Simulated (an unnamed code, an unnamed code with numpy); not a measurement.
Records of electronic-structure calculations.

```
! title: Carriers in InSb
! method: DFT r2SCAN, scalar-relativistic, plane waves, PAW; PAW set soft_1
! program: the unnamed code and the unnamed code with numpy post-processing
! settings of one run: cutoff 500 eV, 12×12×12 k-mesh, Fermi-Dirac occupations, smearing width 0.025 eV, PAW set soft 1
! cost: 6 runs, 2.2 min in all on 4 threads of Intel Xeon at 2.50GHz (Skylake/Cascade Lake), shared host (the runs of this entry)
! notes: Semilocal functionals usually give gaps that are too small, and light masses that are too light along with them. Spin–orbit coupling is left out, which can shift and split bands of the heavier elements.
! gap: 0.018 eV, direct
! valence-band maximum: Γ
! conduction-band minimum: Γ
! hole masses along [100], from the top branch down (mₑ): 0.316, 0.316
! hole masses along [111], from the top branch down (mₑ): 0.713, 0.713
! Seebeck coefficient at 300 K, p-type 1e19 cm⁻³ (x, y, z): 258, 258, 258 µV/K
CELL_PARAMETERS angstrom
0.00000 3.27888 3.27888
3.27888 0.00000 3.27888
3.27888 3.27888 0.00000
ATOMIC_POSITIONS crystal
Sb 0.00000 0.00000 0.00000
In 0.25000 0.25000 0.25000
```

[Launcher and loader lines and one remark on files are left out of these logs.]

[Logs are printed without paths, hosts, clocks, repeated set-up lines and the standing remarks that a program may print on its own settings, such as how far it seeks lower states.]

[Hosts, paths, dates, database ids (printed as entryN), source tags and the programs' standing remarks are cut or masked in the printed files.]
